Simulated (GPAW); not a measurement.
## ScI3 monolayer: work function by functional and basis

Wanted: work functions and dipole of ScI3 monolayer, with the cost of each level. Where a layer proves gapped, the work function hangs on where the smearing puts the Fermi level, and the band edges take its place.

Main program and level: GPAW 26.7.0; GPAW, PAW setups; layer in a repeated cell with vacuum, relaxation of atoms and in-plane cell, in the first sound run; inputs show where later runs differ.

### Step 1. The structure

The cell holds 8 atoms: 6 I and 2 Sc. Its edges and angles: a = 7.628 Å, b = 7.628 Å, c = 19.478 Å, α = 90.0°, β = 90.0°, γ = 120.0°. Vacuum lies along c.

As a file:

```cif
data_structure
_symmetry_space_group_name_H-M 'P 1'
_symmetry_Int_Tables_number 1
_cell_length_a 7.6275
_cell_length_b 7.6275
_cell_length_c 19.4781
_cell_angle_alpha 90.000
_cell_angle_beta 90.000
_cell_angle_gamma 120.000
_cell_volume 981.39
loop_
_atom_site_label
_atom_site_type_symbol
_atom_site_fract_x
_atom_site_fract_y
_atom_site_fract_z
_atom_site_occupancy
I1 I 0.64000 0.00000 0.41072 1
I2 I 0.00000 0.64000 0.41072 1
I3 I 0.36000 0.36000 0.41072 1
Sc4 Sc 0.33333 0.66667 0.50000 1
Sc5 Sc 0.66667 0.33333 0.50000 1
I6 I 0.36000 0.00000 0.58928 1
I7 I 0.00000 0.36000 0.58928 1
I8 I 0.64000 0.64000 0.58928 1
```

### Step 2. Relaxing the atoms

Forces are removed first; all later runs use this geometry.

Contents of run.py:

```python
import json
import numpy as np
from ase import Atoms
from ase.filters import FrechetCellFilter
from ase.optimize import BFGS
from gpaw import GPAW, PW

slab = Atoms(
    ['I', 'I', 'I', 'Sc', 'Sc', 'I', 'I', 'I'],
    positions=[
        [4.88160, 0.00000, 8.00000],
        [-2.44080, 4.22759, 8.00000],
        [1.37295, 2.37802, 8.00000],
        [-0.00000, 4.40374, 9.73907],
        [3.81375, 2.20187, 9.73907],
        [2.74590, 0.00000, 11.47814],
        [-1.37295, 2.37802, 11.47814],
        [2.44080, 4.22759, 11.47814]],
    cell=[[7.6275, 0.0, 0.0], [-3.81375, 6.60561, 0.0], [0.0, 0.0, 19.4781]],
    pbc=[True, True, True])

slab.calc = GPAW(mode=PW(600), xc='PBE', kpts={'size': (6, 6, 1), 'gamma': True},
                 occupations={'name': 'fermi-dirac', 'width': 0.05}, nbands='160%',
                 convergence={'density': 1e-05}, maxiter=200,
                 symmetry={'tolerance': 1e-3}, txt='slab.txt')
result = {}
# The in-plane cell is free; stress needs a cell that repeats along all three vectors
path = []
opt = BFGS(FrechetCellFilter(slab, mask=[1, 1, 0, 0, 0, 1]), maxstep=0.2)
opt.attach(lambda: path.append((slab.get_potential_energy(), slab.positions.tolist(), slab.get_forces().tolist())))
result['relaxed'] = bool(opt.run(fmax=0.02, steps=45))
result['path'] = path
result['cell'] = slab.cell.tolist()
print('in-plane lattice', slab.cell.cellpar().round(4)[[0, 1, 5]])
energy = slab.get_potential_energy()
fermi = slab.calc.get_fermi_level()
v = slab.calc.get_electrostatic_potential().mean((0, 1)) - fermi
n = slab.calc.get_pseudo_density().mean((0, 1))
L = slab.cell[2, 2]
z = np.arange(len(v)) * L / len(v)
low, high = slab.positions[:, 2].min(), slab.positions[:, 2].max()
below, above = np.interp([low - 5.8, high + 5.8], z, v)
slopes = [np.interp(x, z, np.gradient(v, z)) for x in (low - 5.8, high + 5.8)]
eps = np.array([[slab.calc.get_eigenvalues(k, s) for k in range(len(slab.calc.get_ibz_k_points()))]
                for s in range(slab.calc.get_number_of_spins())]) - fermi
top, bottom = eps[eps < 0].max(), eps[eps > 0].min()
dipole = slab.get_dipole_moment()[2]
print(f'energy {energy:.4f} eV, Fermi level {fermi:.4f} eV, dipole {dipole:.5f} e A')
print(f'potential 5.8 A off the faces, from the Fermi level: lower {below:.4f} eV, upper {above:.4f} eV')
print(f'slope of the potential there: lower {slopes[0]:.5f}, upper {slopes[1]:.5f} eV/A')
print(f'nearest levels on the mesh: {top:.4f} and {bottom:.4f} eV')
print('magnetic moment', round(slab.get_magnetic_moment(), 3))
result.update(energy=energy, fermi=fermi, dipole=dipole, below=below, above=above, slopes=slopes, edges=[top, bottom],
              z=z.tolist(), v=v.tolist(), n=n.tolist(), positions=slab.positions.tolist(),
              forces=slab.get_forces(apply_constraint=False).tolist(), moments=slab.get_magnetic_moments().tolist())
json.dump(result, open('result.json', 'w'))
```

Started as:

```
$ OMP_NUM_THREADS=1 OPENBLAS_NUM_THREADS=1 python run.py
```

What it wrote:

```text
Step          Energy          fmax
BFGS:    0      -28.226013        0.695014
BFGS:    1      -28.265834        0.653762
BFGS:    2      -28.476527        0.165630
BFGS:    3      -28.483397        0.148733
BFGS:    4      -28.484276        0.139855
BFGS:    5      -28.495962        0.101370
BFGS:    6      -28.503374        0.092517
BFGS:    7      -28.507899        0.052301
BFGS:    8      -28.508644        0.041053
BFGS:    9      -28.508883        0.040025
BFGS:   10      -28.509302        0.040535
BFGS:   11      -28.510258        0.043733
BFGS:   12      -28.511942        0.052601
BFGS:   13      -28.513761        0.046762
BFGS:   14      -28.514787        0.020410
BFGS:   15      -28.514976        0.002577
in-plane lattice [  7.3486   7.3486 120.    ]
energy -28.5150 eV, Fermi level -2.3927 eV, dipole 0.00190 e A
potential 5.8 A off the faces, from the Fermi level: lower 5.2890 eV, upper 5.2878 eV
slope of the potential there: lower 0.00024, upper 0.00032 eV/A
nearest levels on the mesh: -1.0493 and 1.2076 eV
magnetic moment 0.0
```

Run time: 67 min. Hardware: 1 thread of Arm Neoverse V1, shared host; peak memory 1.2 GiB.

This step gave:

```yaml
dipole_along_the_normal: 0.001903 e·Å
levels_nearest_the_fermi_level_on_the_mesh: -1.049, 1.208 eV from the Fermi level
```

Table of electrostatic potential energy of an electron (without an applied field's), less the Fermi level, planar mean by z:

```
z (Å)  electrostatic potential energy of an electron (without an applied field's), less the Fermi level, planar mean (eV)
    0                                                                                                                5.29
    1                                                                                                                5.29
    2                                                                                                                5.29
    3                                                                                                                5.29
    4                                                                                                                5.29
    5                                                                                                                5.28
    6                                                                                                                5.18
    7                                                                                                                3.08
    8                                                                                                               -13.2
    9                                                                                                               -1.05
   10                                                                                                               -2.85
   11                                                                                                               -7.32
   12                                                                                                               -2.84
   13                                                                                                                4.82
   14                                                                                                                5.26
   15                                                                                                                5.29
   16                                                                                                                5.29
   17                                                                                                                5.29
   18                                                                                                                5.29
   19                                                                                                                5.29
```

The pseudo valence density, planar mean oscillates, so the rows of the table below give means over windows of 0.5 Å about each position, cut where the curve ends. Its maxima inside the range that stand out by 2 % of the span (Å: e/Å³): 7.65: 0.242, 8.52: 0.272, 9.74: 0.505, 10.96: 0.272, 11.83: 0.242. Its minima: 8.00: 0.126, 9.04: 0.208, 10.43: 0.208, 11.48: 0.126.

Table of pseudo valence density, planar mean by z; means over each step:

```csv
z (Å),"pseudo valence density, planar mean (e/Å³)"
4.0,1.6e-5
4.5,7.1e-5
5.0,3.1e-4
5.5,0.00139
6.0,0.00624
6.5,0.0277
7.0,0.105
7.5,0.218
8.0,0.162
8.5,0.242
9.0,0.229
9.5,0.387
10.0,0.379
10.5,0.228
11.0,0.240
11.5,0.163
12.0,0.216
12.5,0.0998
13.0,0.0262
13.5,0.00593
14.0,0.00130
14.5,2.9e-4
15.0,6.6e-5
15.5,1.5e-5
```

The relaxation lowered the energy of the cell by 0.289 eV (energies extrapolated to zero smearing; the optimiser's log prints free energies). The largest force left on a free atom is 0.0025 eV/Å.

### Step 3. The slab's potential

The work function is the vacuum plateau of the electrostatic potential less the Fermi level; a dipole layer lets the two faces have plateaus of their own.

This step: GPAW, PAW setups; slab in vacuum (GPAW 26.7.0).

The cell differs from the one that the last finished run ended in (c 19.478 → 19.363 Å).

Contents of run.py:

```python
import json
import numpy as np
from ase import Atoms
from gpaw import GPAW, PW

slab = Atoms(
    ['I', 'I', 'I', 'Sc', 'Sc', 'I', 'I', 'I'],
    positions=[
        [4.71916, -0.00000, 8.00000],
        [-2.35958, 4.08691, 8.00000],
        [1.31474, 2.27719, 8.00000],
        [-0.00000, 4.24274, 9.68137],
        [3.67432, 2.12137, 9.68137],
        [2.62948, 0.00000, 11.36274],
        [-1.31474, 2.27719, 11.36274],
        [2.35958, 4.08691, 11.36274]],
    cell=[[7.34864, -0.0, 0.0], [-3.67432, 6.36411, 0.0], [0.0, 0.0, 19.3627]],
    pbc=[True, True, False])

slab.calc = GPAW(mode=PW(400), xc='PBE', kpts={'size': (6, 6, 1), 'gamma': True},
                 occupations={'name': 'fermi-dirac', 'width': 0.05}, nbands='160%',
                 convergence={'density': 1e-05}, maxiter=200,
                 poissonsolver={'dipolelayer': 'xy'},
                 symmetry={'tolerance': 1e-3}, txt='slab.txt')
result = {}
energy = slab.get_potential_energy()
fermi = slab.calc.get_fermi_level()
v = slab.calc.get_electrostatic_potential().mean((0, 1)) - fermi
n = slab.calc.get_pseudo_density().mean((0, 1))
L = slab.cell[2, 2]
z = np.arange(len(v)) * L / len(v)
low, high = slab.positions[:, 2].min(), slab.positions[:, 2].max()
below, above = np.interp([low - 5.8, high + 5.8], z, v)
slopes = [np.interp(x, z, np.gradient(v, z)) for x in (low - 5.8, high + 5.8)]
eps = np.array([[slab.calc.get_eigenvalues(k, s) for k in range(len(slab.calc.get_ibz_k_points()))]
                for s in range(slab.calc.get_number_of_spins())]) - fermi
top, bottom = eps[eps < 0].max(), eps[eps > 0].min()
dipole = slab.get_dipole_moment()[2]
print(f'energy {energy:.4f} eV, Fermi level {fermi:.4f} eV, dipole {dipole:.5f} e A')
print(f'potential 5.8 A off the faces, from the Fermi level: lower {below:.4f} eV, upper {above:.4f} eV')
print(f'slope of the potential there: lower {slopes[0]:.5f}, upper {slopes[1]:.5f} eV/A')
print(f'nearest levels on the mesh: {top:.4f} and {bottom:.4f} eV')
print('magnetic moment', round(slab.get_magnetic_moment(), 3))
result.update(energy=energy, fermi=fermi, dipole=dipole, below=below, above=above, slopes=slopes, edges=[top, bottom],
              z=z.tolist(), v=v.tolist(), n=n.tolist(), positions=slab.positions.tolist(),
              forces=slab.get_forces(apply_constraint=False).tolist(), moments=slab.get_magnetic_moments().tolist())
json.dump(result, open('result.json', 'w'))
```

What it wrote:

```text
energy -28.4979 eV, Fermi level -2.3384 eV, dipole 0.00190 e A
potential 5.8 A off the faces, from the Fermi level: lower 5.2541 eV, upper 5.2487 eV
slope of the potential there: lower -0.00004, upper 0.00004 eV/A
nearest levels on the mesh: -1.0861 and 1.1731 eV
magnetic moment 0.0
```

It took 2.6 min on 1 thread; peak memory 0.44 GiB.

This step gave:

```
dipole along the normal                    : 0.001900 e·Å
levels nearest the Fermi level on the mesh : -1.086, 1.173 eV from the Fermi level
upper work function                        : 5.249 eV
lower work function                        : 5.254 eV
upper ionisation energy                    : 6.335 eV
```

The electrostatic potential energy of an electron (without an applied field's), less the Fermi level, planar mean by z:

z (Å), electrostatic potential energy of an electron (without an applied field's), less the Fermi level, planar mean (eV) and a bar from the least value:
```
      0.0        5.3 ##############################
      0.5        5.3 ##############################
      1.0        5.3 ##############################
      1.5        5.3 ##############################
      2.0        5.3 ##############################
      2.5        5.3 ##############################
      3.0        5.3 ##############################
      3.5        5.3 ##############################
      4.0        5.3 ##############################
      4.5        5.3 ##############################
      5.0        5.2 ##############################
      5.5        5.2 ##############################
      6.0        5.1 ##############################
      6.5        4.7 #############################
      7.0        2.7 ##########################
      7.5       -4.6 ##############
      8.0      -13.3 
      8.5       -5.7 ############
      9.0       -1.0 ####################
      9.5       -3.3 ################
     10.0       -2.5 #################
     10.5       -1.4 ###################
     11.0       -8.6 ########
     11.5      -12.4 ##
     12.0       -1.8 ###################
     12.5        3.5 ###########################
     13.0        4.9 #############################
     13.5        5.2 ##############################
     14.0        5.2 ##############################
     14.5        5.2 ##############################
     15.0        5.2 ##############################
     15.5        5.2 ##############################
     16.0        5.2 ##############################
     16.5        5.2 ##############################
     17.0        5.2 ##############################
     17.5        5.2 ##############################
     18.0        5.2 ##############################
     18.5        5.2 ##############################
     19.0        5.2 ##############################
```

Table of pseudo valence density, planar mean by z:

```csv
z (Å),"pseudo valence density, planar mean (e/Å³)"
0.00,-9.4e-7
0.65,9.5e-7
1.29,-9.6e-7
1.94,1.0e-6
2.58,-8.1e-7
3.23,2.8e-6
3.87,9.8e-6
4.52,7.8e-5
5.38,0.00102
6.02,0.00706
6.67,0.0471
7.31,0.213
7.96,0.124
8.61,0.268
9.25,0.272
9.90,0.417
10.54,0.226
11.19,0.171
11.83,0.248
12.48,0.0843
13.12,0.0135
13.77,0.00194
14.63,1.4e-4
15.28,2.2e-5
15.92,1.9e-6
16.57,1.5e-6
17.21,-9.4e-7
17.86,9.9e-7
18.50,-9.5e-7
19.15,9.5e-7
```

The layer is gapped, so the Fermi level lies somewhere inside the gap, set by smearing and numerics, and these work functions are no property of the material; the band edges below the vacuum level are. The potential is flat to 3.7e-5 eV/Å where it is read, so the vacuum is wide enough.

### Step 4. Self-consistent run: xc = "revPBE"

The same geometry under revPBE, to see how far the functional moves the levels against the vacuum.

Changes to run.py since step 3:

```diff
@@ -19,3 +19,3 @@
 
-slab.calc = GPAW(mode=PW(400), xc='PBE', kpts={'size': (6, 6, 1), 'gamma': True},
+slab.calc = GPAW(mode=PW(400), xc='revPBE', kpts={'size': (6, 6, 1), 'gamma': True},
                  occupations={'name': 'fermi-dirac', 'width': 0.05}, nbands='160%',
```

What it wrote:

```text
energy -26.7795 eV, Fermi level -2.2316 eV, dipole 0.00190 e A
potential 5.8 A off the faces, from the Fermi level: lower 5.1451 eV, upper 5.1397 eV
slope of the potential there: lower -0.00004, upper 0.00004 eV/A
nearest levels on the mesh: -1.1277 and 1.1750 eV
magnetic moment 0.0
```

Run time: 2.7 min. Hardware: 1 thread; peak memory 0.44 GiB.

Numbers from this step:

```yaml
dipole_along_the_normal: 0.001896 e·Å
levels_nearest_the_fermi_level_on_the_mesh: -1.128, 1.175 eV from the Fermi level
upper_work_function: 5.140 eV
lower_work_function: 5.145 eV
upper_ionisation_energy: 6.267 eV
```

Table of electrostatic potential energy of an electron (without an applied field's), less the Fermi level, planar mean by z:

| z (Å) | electrostatic potential energy of an electron (without an applied field's), less the Fermi level, planar mean (eV) |
| --- | --- |
| 0.0 | 5.14 |
| 0.5 | 5.15 |
| 1.0 | 5.15 |
| 1.5 | 5.15 |
| 2.0 | 5.15 |
| 2.5 | 5.15 |
| 3.0 | 5.15 |
| 3.5 | 5.14 |
| 4.0 | 5.14 |
| 4.5 | 5.14 |
| 5.0 | 5.14 |
| 5.5 | 5.11 |
| 6.0 | 5.01 |
| 6.5 | 4.55 |
| 7.0 | 2.56 |
| 7.5 | -4.68 |
| 8.0 | -13.4 |
| 8.5 | -5.85 |
| 9.0 | -1.15 |
| 9.5 | -3.44 |
| 10.0 | -2.64 |
| 10.5 | -1.49 |
| 11.0 | -8.66 |
| 11.5 | -12.5 |
| 12.0 | -1.92 |
| 12.5 | 3.40 |
| 13.0 | 4.75 |
| 13.5 | 5.05 |
| 14.0 | 5.12 |
| 14.5 | 5.14 |
| 15.0 | 5.14 |
| 15.5 | 5.14 |
| 16.0 | 5.14 |
| 16.5 | 5.14 |
| 17.0 | 5.14 |
| 17.5 | 5.14 |
| 18.0 | 5.14 |
| 18.5 | 5.14 |
| 19.0 | 5.14 |

The pseudo valence density, planar mean oscillates, so the rows of the table below give means over windows of 1.08 Å about each position, cut where the curve ends. Its maxima inside the range that stand out by 2 % of the span (Å: e/Å³): 7.5: 0.248, 8.6: 0.268, 9.7: 0.505, 10.8: 0.268, 11.8: 0.248. Its minima: 8.0: 0.124, 9.0: 0.209, 10.3: 0.209, 11.4: 0.124.

Table of pseudo valence density, planar mean by z; means over each step:

z (Å), pseudo valence density, planar mean (e/Å³) and a bar:
```
     3.78      0.000 
     4.86      0.000 
     5.94      0.009 #
     7.02      0.130 #############
     8.10      0.202 ####################
     9.18      0.309 ##############################
    10.26      0.295 #############################
    11.34      0.200 ###################
    12.42      0.115 ###########
    13.50      0.007 #
    14.58      0.000 
    15.66      0.000
```

Force by atom:

| atom | x (eV/Å) | y (eV/Å) | z (eV/Å) | size |
| --- | --- | --- | --- | --- |
| I1 | 0.044 | 0.000 | -0.124 | 0.131 |
| I2 | -0.022 | 0.038 | -0.124 | 0.131 |
| I3 | -0.022 | -0.038 | -0.124 | 0.131 |
| Sc4 | 0.000 | 0.000 | 0.000 | 0.000 |
| Sc5 | 0.000 | 0.000 | 0.000 | 0.000 |
| I6 | -0.044 | 0.000 | 0.124 | 0.131 |
| I7 | 0.022 | -0.038 | 0.124 | 0.131 |
| I8 | 0.022 | 0.038 | 0.124 | 0.131 |

The highest filled level lies 1.13 eV under the Fermi level, so the ionisation energy from the upper face is 5.140 + 1.13 = 6.267 eV, against 6.335 eV in the base run.

### Step 5. Self-consistent run: xc = "LDA"

The same geometry under LDA, to see how far the functional moves the levels against the vacuum.

Changes to run.py since step 4:

```diff
@@ -19,3 +19,3 @@
 
-slab.calc = GPAW(mode=PW(400), xc='revPBE', kpts={'size': (6, 6, 1), 'gamma': True},
+slab.calc = GPAW(mode=PW(400), xc='LDA', kpts={'size': (6, 6, 1), 'gamma': True},
                  occupations={'name': 'fermi-dirac', 'width': 0.05}, nbands='160%',
```

What it wrote:

```text
energy -31.9059 eV, Fermi level -2.6163 eV, dipole 0.00192 e A
potential 5.8 A off the faces, from the Fermi level: lower 5.5169 eV, upper 5.5115 eV
slope of the potential there: lower -0.00004, upper 0.00004 eV/A
nearest levels on the mesh: -1.0245 and 1.1284 eV
magnetic moment 0.0
```

Elapsed: 2.5 min, on 1 thread; peak memory 0.44 GiB.

Numbers from this step:

| Quantity | Value |
| --- | --- |
| dipole along the normal | 0.001915 e·Å |
| levels nearest the Fermi level on the mesh | -1.025, 1.128 eV from the Fermi level |
| upper work function | 5.512 eV |
| lower work function | 5.517 eV |
| upper ionisation energy | 6.536 eV |

The highest filled level lies 1.02 eV under the Fermi level, so the ionisation energy from the upper face is 5.512 + 1.02 = 6.536 eV, against 6.335 eV in the base run.

### Step 6. Self-consistent run: xc = "RPBE"

The same geometry under RPBE, to see how far the functional moves the levels against the vacuum.

Changes to run.py since step 5:

```diff
@@ -19,3 +19,3 @@
 
-slab.calc = GPAW(mode=PW(400), xc='LDA', kpts={'size': (6, 6, 1), 'gamma': True},
+slab.calc = GPAW(mode=PW(400), xc='RPBE', kpts={'size': (6, 6, 1), 'gamma': True},
                  occupations={'name': 'fermi-dirac', 'width': 0.05}, nbands='160%',
```

What it wrote:

```text
energy -26.6514 eV, Fermi level -2.2230 eV, dipole 0.00189 e A
potential 5.8 A off the faces, from the Fermi level: lower 5.1457 eV, upper 5.1404 eV
slope of the potential there: lower -0.00004, upper 0.00004 eV/A
nearest levels on the mesh: -1.1346 and 1.1798 eV
magnetic moment 0.0
```

Elapsed: 2.7 min, on 1 thread; peak memory 0.44 GiB.

This step gave:

| Item | Value |
| --- | --- |
| dipole along the normal | 0.001895 e·Å |
| levels nearest the Fermi level on the mesh | -1.135, 1.180 eV from the Fermi level |
| upper work function | 5.140 eV |
| lower work function | 5.146 eV |
| upper ionisation energy | 6.275 eV |

The highest filled level lies 1.13 eV under the Fermi level, so the ionisation energy from the upper face is 5.140 + 1.13 = 6.275 eV, against 6.335 eV in the base run.

(Continued in part 2 of 2.)

[Logs are printed without paths, hosts, clocks, repeated set-up lines and the standing remarks that a program may print on its own settings, such as how far it seeks lower states.]

[Hosts, paths, dates, database ids (printed as entryN), source tags and the programs' standing remarks are cut or masked in the printed files.]
